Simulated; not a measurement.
# Calculated records

### A ladder of settings on random alloy of the diamond Si-C (dilute carbon) line, x = 0.0469 (64 atoms)

The cell holds 64 atoms: 61 Si and 3 C. Its edges and angles: a = 10.759 Å, b = 10.759 Å, c = 10.759 Å, α = 90.0°, β = 90.0°, γ = 90.0°. It derives from Si (diamond Si-C (dilute carbon)) and C, repeated 2×2×2. diamond Si-C (dilute carbon): 64 atoms, 3 of 64 Si sites given to C at random, cell and internal coordinates interpolated linearly between the end members (Vegard's rule); not relaxed, displaced by a Gaussian of 0.02 A. Lattice constants are starting values near those of PBE.

| Property | Result |
| --- | --- |
| method | Kohn-Sham DFT, PBE, PAW (set soft_2), plane waves (and 3 further levels or steps) |
| program | unnamed code |
| settings of one run | cutoff 420 eV, 1×1×1 k-mesh, Gaussian occupations, smearing width 0.05 eV, threads 4, repeats 1×1×1, PAW set soft 2 |
| cost | 8 runs, 3.9 min in all on 4 threads of Arm Neoverse V2, shared host (the runs of this entry) |
| notes | One k-point samples the zone, so gaps and level spacings can miss the band edges. At 64 atoms the run with support functions low takes roughly 6.3 times the time of plane waves (whose run also made extra analyses, so the like-for-like ratio is larger), in 9 SCF cycles against 7. The geometry was built by rule, was displaced at random and isn’t relaxed at this level: its force components are 0.72 eV/Å r.m.s. The host structure and its lattice constant were typed by rule, without a check against the phase diagram. Only the Γ point is sampled, in a cell whose shortest periodic width is 11 Å. |
| free energy per atom | -617.5003 eV/atom |
| density | 2.332 g/cm³ |
| pressure | 2.166 GPa |
| r.m.s. force component | 0.7168 eV/Å |
| spacing of highest filled and lowest empty level | 0.3759 eV |
| wall time of the 8 DFT runs | 3.9 min |

Tightening the reference moves its forces by 0.016 % with a cutoff of 500 eV and 3.0e-4 % with the preset high at the same cutoff, within the tolerance. No finished run tests a denser k-mesh on its own, so convergence there is open. Of the other numerical variants, basis.precision = "f64", crystal.symmetry.detect = false, scf.eigensolver.kind = "davidson" and scf.occupations.method = "methfessel_paxton" (4.0e-4 %) and support functions low (0.026 %) stay within 1 % of the reference. Among the changes of functional, dispersion, potentials or spin set against this reference, r2SCAN+rVV10 (500 eV) moves the forces most, by 21 meV/Å r.m.s. (2.9 %).

[Hosts, paths, dates, database ids (printed as entryN), source tags and the programs' standing remarks are cut or masked in the printed files.]
